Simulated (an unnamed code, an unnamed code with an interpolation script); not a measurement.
**ThGeO4 (I4_1/amd): quasiparticle bands by Wannier interpolation**

Wanted: quasiparticle gap and band widths of ThGeO4 (I4_1/amd) over the whole zone.

Method: LDA, Wannier functions and G0W0, plane waves, PAW, in the unnamed code.

**1. The structure**

Symmetry: I4_1/amd, No. 141, tetragonal system. The conventional cell has a = 7.230 Å, b = 7.230 Å, c = 6.539 Å, α = 90.00°, β = 90.00°, γ = 90.00°. Nearest to Th lie 8 O at 2.36 to 2.47 Å. Nearest to Ge lie 4 O at 1.75 Å. O has 1 Ge at 1.75 Å and 2 Th at 2.36 to 2.47 Å nearest. Farther neighbours and most contacts between anions are not listed.

The cell and positions come from the Crystallography Open Database and are kept as given unless a step says otherwise. Spin-orbit coupling is left out unless a step names it.

**2. LDA bands**

The cheap functional maps the bands first; the places of the edges decide which points the dearer methods must see.

This step: DFT, LDA, plane waves, PAW; PAW set soft_1.

The input, input.yaml:

```yaml
crystal:
  lattice:
    - [-3.615, 3.615, 3.2695]
    - [3.615, -3.615, 3.2695]
    - [3.615, 3.615, -3.2695]
  atoms:
    - { symbol: Th, position: [0.0, 0.0, 0.0] }
    - { symbol: Th, position: [0.75, 0.25, 0.5] }
    - { symbol: Ge, position: [0.5, 0.5, 0.0] }
    - { symbol: Ge, position: [0.25, 0.75, 0.5] }
    - { symbol: O, position: [0.5017, 0.3214, 0.1803] }
    - { symbol: O, position: [0.0714, 0.3911, 0.3197] }
    - { symbol: O, position: [0.1411, 0.3214, 0.8197] }
    - { symbol: O, position: [0.0714, 0.7517, 0.6803] }
    - { symbol: O, position: [0.2483, 0.9286, 0.3197] }
    - { symbol: O, position: [0.6786, 0.4983, 0.8197] }
    - { symbol: O, position: [0.6089, 0.9286, 0.6803] }
    - { symbol: O, position: [0.6786, 0.8589, 0.1803] }
kpoints:
  mp_grid: { grid: [4, 4, 4] }
  band_path:
    path:
      - [[0.0, 0.0, 0.0], [0.0, 0.0, 0.5], [-0.5, 0.5, 0.5], [0.0, 0.0, 0.0], [0.4544966, 0.4544966, -0.4544966]]
      - [[-0.4544966, 0.5455034, 0.4544966], [-0.5, 0.5, 0.5]]
      - [[0.0, 0.0, 0.5], [0.25, 0.25, 0.25], [0.0, 0.5, 0.0], [0.0, 0.0, 0.0]]
    npoints: 10
hamiltonian:
  xc: lda
  pseudopotentials: { kind: paw, paw: { folder: soft_1 }, xc_functional: pbe }
scf:
  occupations: { method: fermi_dirac, width: 0.02 }
  n_extra_bands: 90
output:
  eigenvalues: true
  fatbands: true
  write_density: true
  write_potential: true
  elf: true
  volumetric_format: npy
```

Started as:

```bash
$ dft run input.yaml --threads 8 --pin off --max-ram 18432MiB --backend cpu --events-out ev --progress --plain --runs-dir out
```

Numbers of over 12 decimals in the logs are rounded to 6 here.

The program printed:

```text
Th: projections on atomic orbitals take those of the free atom [Xe 4f14 5d10] 5f0 6s2 6p6 6d2 7s2, of charge +0.00 (hamiltonian.pseudopotentials.projection_atoms); the dataset's partial waves leave at most 9.7e-5 of an orbital's norm unspanned inside its sphere
scf.n_extra_bands = 90 over 50 filled bands (N_el = 100.0): the run solves 140 bands
Engine: dft, x86_64-unknown-linux-gnu
Pseudopotentials: kind: paw
Pseudopotential: Th, paw, valence charge 12, recommended cutoff 420 eV (normal), soft_1/Th.paw
Pseudopotential: Ge, paw, valence charge 14, recommended cutoff 420 eV (normal), soft_1/Ge.paw
Pseudopotential: O, paw, valence charge 6, recommended cutoff 420 eV (normal), soft_1/O.paw
Functional definition: SPW92
  exchange = slater_x
  correlation = pw_c
Crystal: 12 atoms, lattice volume = 170.906 Å³
Basis set: ecut = 420 eV, 3291 PW (Γ)
Bands: 140, of which v1, the nominal top of the filled ones, is band 50 counted from 1 (49 counted from 0)
Symmetry: 16 space group operations
Space group: I41/amd (ITA 141), of the structure as read, at distance tolerance 5.5e-5 Å
k-points: 13 of 64
Non-local potential: Th, projectors of the file, l = 0: 3, l = 1: 2, l = 2: 2, l = 3: 3
Non-local potential: Ge, projectors of the file, l = 0: 2, l = 1: 2, l = 2: 3, l = 3: 1
Non-local potential: O, projectors of the file, l = 0: 2, l = 1: 2, l = 2: 1
PAW form: soft (Blöchl's): semilocal exchange-correlation on the pseudo side does not see the compensation charge
PAW frozen core: Th, regenerated for the run's functional, and the local potential with it (the file was generated under x = pbe(κ = 0.804, μ = 0.219515), c = pbe(β = 0.066725))
PAW frozen core: Ge, regenerated for the run's functional, and the local potential with it (the file was generated under x = pbe(κ = 0.804, μ = 0.219515), c = pbe(β = 0.066725))
PAW frozen core: O, regenerated for the run's functional, and the local potential with it (the file was generated under x = pbe(κ = 0.804, μ = 0.219515), c = pbe(β = 0.066725))
PAW one-centre angular grid: Th, 590 points (default); XC on 64 Gauss nodes
PAW one-centre angular grid: Ge, 590 points (default); XC on 64 Gauss nodes
PAW one-centre angular grid: O, 110 points (default); XC on 64 Gauss nodes
Initial density: superposition of atomic densities (chi_scale 0.1, normalization cell, long waves kept (reshape's long-wave potential 0.01 eV rms))
Initial wavefunctions: pseudopotential atomic-orbital guess
Functional: x = slater, c = lda
SCF iter   1: F=—  HF=-38643.851468 eV  |F-HF|=—  |Δ(HF+E_count)|=         —  Δρ=6.45e-2  dr2=9.34e0  ethr=3.10e-3  ⟨swp⟩=6.0  Hψ=8843  notcnv=0  defer=471
preconditioner: auto → Resta (q_TF=auto, 2.495 Å⁻¹)  ε∞=2.0  [insulator: Δε(μ)=3.812 eV  Ē_g=28.121 eV  σ=0.020 eV  W_gap=1.00  n_scr=46 (ndim 8)  ℏωp=27.8 eV  f_vac=0.000  D(μ)=0.00/eV (n_scr^D=0)  ε∞_Penn≈2.0]
SCF iter   2: F=—  HF=-38641.766731 eV  |F-HF|=—  |Δ(HF+E_count)|=    2.08e0  Δρ=3.32e-2  dr2=2.40e0  ethr=3.10e-3  ⟨swp⟩=2.0  Hψ=2164  notcnv=0  defer=1086
SCF iter   3: F=—  HF=-38641.067697 eV  |F-HF|=—  |Δ(HF+E_count)|=   6.99e-1  Δρ=4.31e-3  dr2=3.47e-2  ethr=2.40e-3  ⟨swp⟩=3.1  Hψ=1965  notcnv=0  defer=1095
SCF iter   4: F=—  HF=-38641.054858 eV  |F-HF|=—  |Δ(HF+E_count)|=   1.28e-2  Δρ=1.84e-3  dr2=4.10e-3  ethr=3.47e-5  ⟨swp⟩=2.5  Hψ=2189  notcnv=0  defer=1090
SCF iter   5: F=—  HF=-38641.052203 eV  |F-HF|=—  |Δ(HF+E_count)|=   2.65e-3  Δρ=4.81e-4  dr2=4.07e-4  ethr=4.10e-6  ⟨swp⟩=2.0  Hψ=1537  notcnv=0  defer=1090
SCF iter   6: F=—  HF=-38641.052196 eV  |F-HF|=—  |Δ(HF+E_count)|=   6.61e-6  Δρ=1.25e-4  dr2=2.48e-5  ethr=4.07e-7  ⟨swp⟩=2.1  Hψ=1304  notcnv=0  defer=1090
SCF iter   7: F=—  HF=-38641.052318 eV  |F-HF|=—  |Δ(HF+E_count)|=   1.22e-4  Δρ=1.59e-5  dr2=5.39e-7  ethr=2.48e-8  ⟨swp⟩=1.9  Hψ=1291  notcnv=0  defer=1090
SCF iter   8: F=-38641.052318 eV  HF=-38641.052318 eV  |F-HF|=1.11e-8  |Δ(HF+E_count)|=   6.09e-8  Δρ=3.50e-6  dr2=1.49e-8  ethr=1.00e-10  ⟨swp⟩=13.4  Hψ=13444  notcnv=0
SCF 1 converged in 8 iterations: F = -38641.052318 eV  dr2 = 1.49e-8
[...]
NSCF: frozen V_eff on 83 k-points
SCF converged after 8 iterations
Free energy (F): -38641.052318 eV
Harris-Foulkes:  -38641.052318 eV  (|F-HF|=1.11e-8)
Internal energy: -38641.052318 eV  (E = F + TS)
E sigma→0 (E₀):  -38641.052318 eV
Fermi energy:    9.440416 eV
--- Per-component energies (eV) ---
  E_band       = -414.487603
  E_kinetic    = 1977.389957
  E_local      = -8727.955067  (includes V_loc(G=0)·N_el)
  E_nonlocal   = 1196.681079
  E_hartree    = 3713.258460
  E_xc         = -1890.806642
  E_vxc        = -1213.953953  (∫ρ·V_xc dr)
  E_paw        = -28076.604721  (= ΣΔE_a)
  E_vpaw       = -1073.168312  (= ΣTr[D̂ρ^β])
  E_aug_tail   = 0.006305  (compensation charges beyond the density's cutoff)
  E_ewald      = -6838.095281
  E_core_change = 5.073592  (= ΣΔE_core)
  E_smearing   = -0.000000  (= −TS)
  E_closure    = 0.000000  (closes the sum)
  Σ components = -38641.052318   (vs F -38641.052318, Δ=0.00e0)
--- Band table (eV; the first three rows and the last of 13) ---
  k-point 0: bands = [... 46 lower, 7.0146, 7.2200, 7.3005, 7.3005, 11.3870, 12.8108, 12.8426, 13.0162, ... 86 higher]
  k-point 1: bands = [... 46 lower, 6.9042, 6.9248, 6.9473, 7.0800, 11.8443, 12.8691, 12.8977, 12.9992, ... 86 higher]
  k-point 2: bands = [... 46 lower, 6.6972, 6.6972, 6.8323, 6.8323, 12.5501, 12.5501, 12.9852, 12.9852, ... 86 higher]
  k-point 12: bands = [... 46 lower, 6.5633, 6.5633, 7.4598, 7.4598, 12.6009, 12.6009, 12.7353, 12.7353, ... 86 higher]
```

Elapsed: 10 s, on 8 threads of INTEL XEON PLATINUM 8581C at 2.10GHz (Emerald Rapids), shared host; peak memory 1.8 GiB.

This step gave:

- filled bands: 50
- gap: 3.927 eV
- valence top at: M
- conduction bottom at: Γ
- least direct gap: 4.087 eV

The gap is indirect, with the least direct gap 0.16 eV higher.

Electrostatic potential energy in the ac plane of the conventional cell at fractional y = 0.000, with atoms of Th and Ge and O within 0.2 Å of it. With pseudopotentials it is smooth inside the atoms' cores, unlike the true potential.

Ten even steps from '_' (-66 eV) to '@' (13 eV), each cell a mean:
```
____==%%@@@@%%%%@@%%%%@@@@%%%%@@%%**::__
..--**%%@@@@@@@@##****##%%@@@@@@@@##==::
**##%%@@@@@@@@##++::..--**%%@@@@@@%%##**
%%@@@@%%%%@@%%**::______==%%@@@@%%%%@@%%
@@@@##++++%%%%**..______--##%%**==++%%@@
@@%%++--==**%%##--____..++%%%%==--==##@@
####**==++%%@@%%**==--++##@@@@**==++####
****####%%@@@@@@%%####%%@@@@@@@@####****
##**##@@@@@@@@@@@@@@@@@@@@@@@@@@@@%%**##
##**##@@@@@@@@@@@@@@@@@@@@@@@@@@@@%%**##
****%%@@@@@@@@@@@@%%%%%%@@@@@@@@@@@@##**
%%%%@@@@@@@@@@@@##****##%%@@@@@@@@@@@@%%
@@@@@@@@@@@@@@%%****##**##@@@@@@@@@@@@@@
@@@@@@@@@@@@@@%%**####**##@@@@@@@@@@@@@@
##%%@@@@@@@@%%##********####%%@@@@@@%%%%
==++##@@@@**==++########**==++%%@@%%**==
__..++%%%%==--==##@@@@%%++--==**%%##--__
____--##%%**==++%%@@@@@@**==++##%%**..__
```
Columns run along a (7.2 Å; values clipped at the 3rd and 97th percentile), rows up along c (6.5 Å), edges of the conventional cell, whose origin can differ from the input's. Atoms in or near the plane, at fractional coordinates: Th at (0.00, 0.00), Th at (0.50, 0.75), Ge at (0.00, 0.50), Ge at (0.50, 0.25), O at (0.32, 0.07), O at (0.68, 0.07), O at (0.82, 0.68), O at (0.18, 0.68).

Valence density in the ac plane of the conventional cell at fractional y = 0.000, with atoms of Th and Ge and O within 0.2 Å of it. It is the smooth field of the valence electrons, not physical close to the nuclei.

Values in e/Å³, 10 rows by 16 columns, each cell a mean:
```
 1  1  1  0  1  1  1  0  0  0  1  1  0  0  1  1
 1  1  0  0  0  0  1  1  1  1  0  0  0  0  1  1
 0  1  4  4  1  1  1  1  1  1  1  1  3  4  2  0
 1  1  4  5  1  0  1  1  1  1  0  1  4  5  2  1
20  3  1  1  0  0  0  0  0  0  0  0  0  1  1 12
12  2  0  0  0  0  0  0  0  0  0  0  0  0  1  7
 0  0  0  0  0  0  0  3  5  1  0  0  0  0  0  0
 0  0  0  0  0  0  1 16 27  3  0  0  0  0  0  0
 1  1  0  1  3  4  2  1  2  1  3  3  1  0  0  1
 1  1  1  1  4  6  2  0  0  1  5  5  1  1  1  1
```
Columns run along a (7.2 Å), rows up along c (6.5 Å), edges of the conventional cell, whose origin can differ from the input's. Atoms in or near the plane, at fractional coordinates: Th at (0.00, 0.00), Th at (0.50, 0.75), Ge at (0.00, 0.50), Ge at (0.50, 0.25), O at (0.32, 0.07), O at (0.68, 0.07), O at (0.82, 0.68), O at (0.18, 0.68).

**3. Wannier functions (O:2p Th:5f) on 8×8×8**

Localised functions give a small Hamiltonian that interpolates between mesh points at no cost.

This step: maximally localised Wannier functions, LDA, plane waves, PAW; PAW set soft_1.

input.yaml, the sections that differ from step 2:

```yaml
kpoints:
  mp_grid: { grid: [4, 4, 4] }
scf:
  occupations: { method: fixed }
  n_extra_bands: 90
output:
  wannier:
    kmesh: [8, 8, 8]
    projections: [{ species: O, l: p, shell: 2 }, { species: Th, l: f, shell: 5 }]
    minimise: true
    write_hr: true
    seedname: w
    conv_tol: 1.0e-06
    max_iter: 20000
    stability_check: false
    disentanglement:
      window: [2.39, 15.23]
      frozen_window: [2.39, 11.89]
      conv_tol: 1.0e-08
# crystal, hamiltonian: as in step 2
```

The program printed:

```text
[...]
Crystal: 12 atoms, lattice volume = 170.906 Å³
Basis set: ecut = 420 eV, 3291 PW (Γ)
Bands: 140, of which v1, the nominal top of the filled ones, is band 50 counted from 1 (49 counted from 0)
Symmetry: 16 space group operations
[...]
k-points: 13 of 64
[...]
SCF iter   1: F=—  HF=-38643.851467 eV  |F-HF|=—  |Δ(HF+E_count)|=         —  Δρ=6.45e-2  dr2=9.34e0  ethr=3.10e-3  ⟨swp⟩=4.0  Hψ=6242  notcnv=0  defer=1093
[...]
SCF iter   9: F=-38641.052318 eV  HF=-38641.052318 eV  |F-HF|=1.86e-9  |Δ(HF+E_count)|=   6.48e-8  Δρ=2.10e-6  dr2=5.96e-9  ethr=1.00e-10  ⟨swp⟩=14.1  Hψ=14817  notcnv=0
SCF 1 converged in 9 iterations: F = -38641.052318 eV  dr2 = 5.96e-9
[...]
NSCF: frozen V_eff on 63 k-points
the Wannier pass solved 63 of the 512 points of its mesh, and has the states at the others by symmetry: states obtained by the crystal's operations at points that were solved too leave a residual of 7.52e-13 eV (read by the count's bands and the next), within 6.67e-6 eV
SCF converged after 9 iterations
Free energy (F): -38641.052318 eV
[...]
Internal energy: -38641.052318 eV  (E = F + TS)
E sigma→0 (E₀):  -38641.052318 eV
Fermi energy:    7.459843 eV
[...]
--- Band table (eV; the first three rows and the last of 13) ---
  k-point 0: bands = [... 46 lower, 7.0146, 7.2200, 7.3005, 7.3005, 11.3870, 12.8108, 12.8427, 13.0162, ... 86 higher]
  k-point 1: bands = [... 46 lower, 6.9042, 6.9248, 6.9473, 7.0800, 11.8443, 12.8691, 12.8977, 12.9992, ... 86 higher]
  k-point 2: bands = [... 46 lower, 6.6972, 6.6972, 6.8323, 6.8323, 12.5501, 12.5501, 12.9852, 12.9852, ... 86 higher]
  k-point 12: bands = [... 46 lower, 6.5633, 6.5633, 7.4598, 7.4598, 12.6009, 12.6009, 12.7354, 12.7354, ... 86 higher]
Wannier search: line search 1 of at most 20000: gauge-dependent spread (as the search counts it) 8.1118404 Å², largest recent change 1.6e0 Å² against conv_tol 1.0e-6 Å², 0 stops escaped
[...]
```

Wall time 1.8 min (8 threads); peak memory 5.7 GiB; 9 min of CPU time.

This step gave:

```yaml
gauge_invariant_spread: 58.81 Å²
diagonal_spread: 0.02112 Å²
off_diagonal_spread: 5.531 Å²
total_spread: 64.36 Å²
least_projectability: 0.06706
localisation_steps: 1760
disentanglement_steps: 127
r_m_s_interpolation_error: 1.07e-4 eV
r_m_s_error_near_the_gap: 1.12e-4 eV
```

Near the gap the model misses directly solved bands by 0.1 meV r.m.s. and by 2 meV at most in the window tested. This tests the starting bands, not the corrections carried with them.

Wannier functions, by row:

| function | x (Å) | y (Å) | z (Å) | spread (Å²) | nearest atom | distance (Å) |
| --- | --- | --- | --- | --- | --- | --- |
| 1 | 0 | 1.265 | 2.005 | 1.391 | O5 | 0.104 |
| 2 | 0 | 1.283 | 2.12 | 0.995 | O5 | 0.028 |
| 3 | 0 | 1.024 | 2.419 | 3.359 | O5 | 0.423 |
| 4 | 2.35 | 0 | 0.371 | 1.391 | O6 | 0.104 |
| 5 | 2.591 | 0 | 0.784 | 3.359 | O6 | 0.423 |
| 6 | 2.332 | 0 | 0.486 | 0.995 | O6 | 0.028 |
| 7 | 3.615 | 2.35 | -1.264 | 1.391 | O7 | 0.104 |
| 8 | 3.615 | 2.332 | -1.149 | 0.995 | O7 | 0.028 |
| 9 | 3.615 | 2.591 | -0.85 | 3.359 | O7 | 0.423 |
| 10 | 4.88 | 0 | 0.371 | 1.391 | O8 | 0.104 |
| 11 | 4.639 | 0 | 0.784 | 3.359 | O8 | 0.423 |
| 12 | 4.898 | 0 | 0.486 | 0.995 | O8 | 0.028 |
| 13 | 3.615 | -1.265 | 2.899 | 1.391 | O9 | 0.104 |
| 14 | 3.615 | -1.283 | 2.784 | 0.995 | O9 | 0.028 |
| 15 | 3.615 | -1.024 | 2.485 | 3.359 | O9 | 0.423 |
| 16 | 2.35 | 3.615 | 1.264 | 1.391 | O10 | 0.104 |
| 17 | 2.591 | 3.615 | 0.85 | 3.359 | O10 | 0.423 |
| 18 | 2.332 | 3.615 | 1.149 | 0.995 | O10 | 0.028 |
| 19 | 3.615 | 1.265 | 2.899 | 1.391 | O11 | 0.104 |
| 20 | 3.615 | 1.283 | 2.784 | 0.995 | O11 | 0.028 |
| 21 | 3.615 | 1.024 | 2.485 | 3.359 | O11 | 0.423 |
| 22 | 1.265 | 0 | 4.534 | 1.391 | O12 | 0.104 |
| 23 | 1.024 | 0 | 4.12 | 3.359 | O12 | 0.423 |
| 24 | 1.283 | 0 | 4.419 | 0.995 | O12 | 0.028 |
| 25 | 0 | 0 | 0 | 1.402 | Th1 | 0 |
| 26 | 0 | 0 | 0.27 | 1.366 | Th1 | 0.27 |
| 27 | 0 | 0 | -0.27 | 1.366 | Th1 | 0.27 |
| 28 | 0 | 0 | 0 | 1.273 | Th1 | 0 |
| 29 | 0 | 0 | 0 | 1.041 | Th1 | 0 |
| 30 | 0 | 0 | -0.007 | 1.377 | Th1 | 0.007 |
| 31 | 0 | 0 | 0.007 | 1.377 | Th1 | 0.007 |
| 32 | 0 | 3.615 | 1.635 | 1.402 | Th2 | 0 |
| 33 | 0 | 3.615 | 1.365 | 1.366 | Th2 | 0.27 |
| 34 | 0 | 3.615 | 1.905 | 1.366 | Th2 | 0.27 |
| 35 | 0 | 3.615 | 1.635 | 1.273 | Th2 | 0 |
| 36 | 0 | 3.615 | 1.635 | 1.041 | Th2 | 0 |
| 37 | 0 | 3.615 | 1.642 | 1.377 | Th2 | 0.007 |
| 38 | 0 | 3.615 | 1.627 | 1.377 | Th2 | 0.007 |

Frozen up to 4.43 eV; above it the model need not follow the bands. The electronic bands at the labelled points (eV, zero at the valence-band top):

| point | band 47 | band 48 | band 49 | band 50 | band 51 | band 52 | band 53 | band 54 |
| --- | --- | --- | --- | --- | --- | --- | --- | --- |
| Γ | -0.45 | -0.24 | -0.16 | -0.16 | 3.93 | 5.35 | 5.38 | 5.56 |
| halfway | -0.56 | -0.54 | -0.51 | -0.38 | 4.38 | 5.41 | 5.44 | 5.54 |
| X | -0.76 | -0.76 | -0.63 | -0.63 | 5.11 | 5.11 | 5.53 | 5.53 |
| halfway | -0.76 | -0.76 | -0.51 | -0.51 | 5.13 | 5.13 | 5.43 | 5.43 |
| M | -0.90 | -0.90 | 0.00 | 0.00 | 5.14 | 5.14 | 5.29 | 5.29 |
| halfway | -0.71 | -0.57 | -0.51 | -0.05 | 4.70 | 5.39 | 5.45 | 5.46 |
| Γ | -0.45 | -0.24 | -0.16 | -0.16 | 3.93 | 5.35 | 5.38 | 5.56 |
| halfway | -0.84 | -0.32 | -0.08 | -0.08 | 4.83 | 5.09 | 5.45 | 5.51 |
| Z | -0.94 | -0.86 | 0.00 | 0.00 | 4.94 | 5.29 | 5.29 | 5.32 |
| jump to Z0 | -0.94 | -0.86 | 0.00 | 0.00 | 4.94 | 5.29 | 5.29 | 5.32 |
| halfway | -0.93 | -0.87 | 0.00 | 0.00 | 5.04 | 5.24 | 5.29 | 5.29 |
| M | -0.90 | -0.90 | 0.00 | 0.00 | 5.14 | 5.14 | 5.29 | 5.29 |
| jump to X | -0.76 | -0.76 | -0.63 | -0.63 | 5.11 | 5.11 | 5.53 | 5.53 |
| halfway | -0.73 | -0.73 | -0.47 | -0.47 | 5.11 | 5.11 | 5.54 | 5.54 |
| P | -0.89 | -0.89 | -0.38 | -0.38 | 5.11 | 5.11 | 5.54 | 5.54 |
| halfway | -0.83 | -0.70 | -0.39 | -0.31 | 4.95 | 5.18 | 5.49 | 5.55 |
| N | -0.70 | -0.67 | -0.39 | -0.04 | 4.86 | 5.16 | 5.47 | 5.61 |
| halfway | -0.64 | -0.50 | -0.31 | -0.08 | 4.59 | 5.19 | 5.41 | 5.52 |
| Γ | -0.45 | -0.24 | -0.16 | -0.16 | 3.93 | 5.35 | 5.38 | 5.56 |

The same for Kohn-Sham, solved directly:

| point | band 47 | band 48 | band 49 | band 50 | band 51 | band 52 | band 53 | band 54 |
| --- | --- | --- | --- | --- | --- | --- | --- | --- |
| Γ | -0.45 | -0.24 | -0.16 | -0.16 | 3.93 | 5.35 | 5.38 | 5.56 |
| X | -0.76 | -0.76 | -0.63 | -0.63 | 5.09 | 5.09 | 5.53 | 5.53 |
| M | -0.90 | -0.90 | 0.00 | 0.00 | 5.14 | 5.14 | 5.28 | 5.28 |
| Γ | -0.45 | -0.24 | -0.16 | -0.16 | 3.93 | 5.35 | 5.38 | 5.56 |
| Z | -0.94 | -0.86 | 0.00 | 0.00 | 4.94 | 5.29 | 5.29 | 5.32 |
| Z0 | -0.94 | -0.86 | 0.00 | 0.00 | 4.94 | 5.29 | 5.29 | 5.32 |
| M | -0.90 | -0.90 | 0.00 | 0.00 | 5.14 | 5.14 | 5.28 | 5.28 |
| X | -0.76 | -0.76 | -0.63 | -0.63 | 5.09 | 5.09 | 5.53 | 5.53 |
| P | -0.89 | -0.89 | -0.38 | -0.38 | 5.08 | 5.08 | 5.53 | 5.53 |
| N | -0.70 | -0.67 | -0.39 | -0.04 | 4.86 | 5.16 | 5.45 | 5.58 |
| Γ | -0.45 | -0.24 | -0.16 | -0.16 | 3.93 | 5.35 | 5.38 | 5.56 |

[end of part 1 of 2]

[Paths, hosts, dates, memory and timing lines, banners, echoed tables and standing remarks are left out of the program output.]

[Logs are printed without paths, hosts, clocks, repeated set-up lines and the standing remarks that a program may print on its own settings, such as how far it seeks lower states.]

[Runs of the session that timed out or met a known fault of the program may be left out.]

[Hosts, paths, dates, database ids (printed as entryN), source tags and the programs' standing remarks are cut or masked in the printed files.]
